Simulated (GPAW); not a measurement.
# Calculated records

Ballistic transport through a Rh chain with a Si atom bridging one bond, cheap and dear. The cell holds 15 atoms: 14 Rh and 1 Si. Cell: a = 9.000 Å, b = 9.000 Å, c = 32.400 Å, α = 90.0°, β = 90.0°, γ = 90.0°. Regions: left lead, 7 atoms (7 Rh); channel, 1 atom (1 Si); right lead, 7 atoms (7 Rh). Vacuum lies along a and b. The structure is stacked along c, and the current runs across the ab planes. The calculation used GPAW LCAO, PAW setups; Landauer transmission from Green's functions with principal layers (ASE), zero bias (and 1 further level or step) in GPAW 26.7.0, with szp(dzp) basis, PBE, grid spacing 0.2 Å, smearing width 0.1 eV, energies (-2, 2, 0.05) eV, broadening 0.0001 eV, 1×1×3 SCF mesh, 10 k-points along the leads, period 11.5 Å, temperature 500 K, bias (0.1, 0.2, 0.5, 1, 1.5, 2) V in one of its runs. The conductance is 3.03 G₀ and the transmission at the Fermi level, mean of the spins is 2.92. It took 6 runs, 13 min in all on 1 thread of Arm Neoverse V2, shared host (the runs of this entry). In the szp basis the junction conducts 3.03 G₀ at 500 K, with T = 2.92 a spin at the Fermi level; the sz basis reaches that conductance within 10 %. At the Fermi level the three most open eigenchannels pass 0.99, 0.98 and 0.88. The geometry was built from estimated bond lengths and not relaxed, so the numbers describe this model structure. The run had no spin polarisation, so a magnetic state, which chains and small molecules with open shells often have, wasn't tested. The currents use the zero-bias T(E) throughout, which holds only while the bias is small against the distance to the nearest feature. Within about eight thermal energies of the Fermi level ln T(E) bends sharply from one computed energy to the next, or the lead's channel count changes, so the thermal averages, above all the thermopower, rest on an interpolation that may be rough.

[Hosts, paths, dates, database ids (printed as entryN), source tags and the programs' standing remarks are cut or masked in the printed files.]
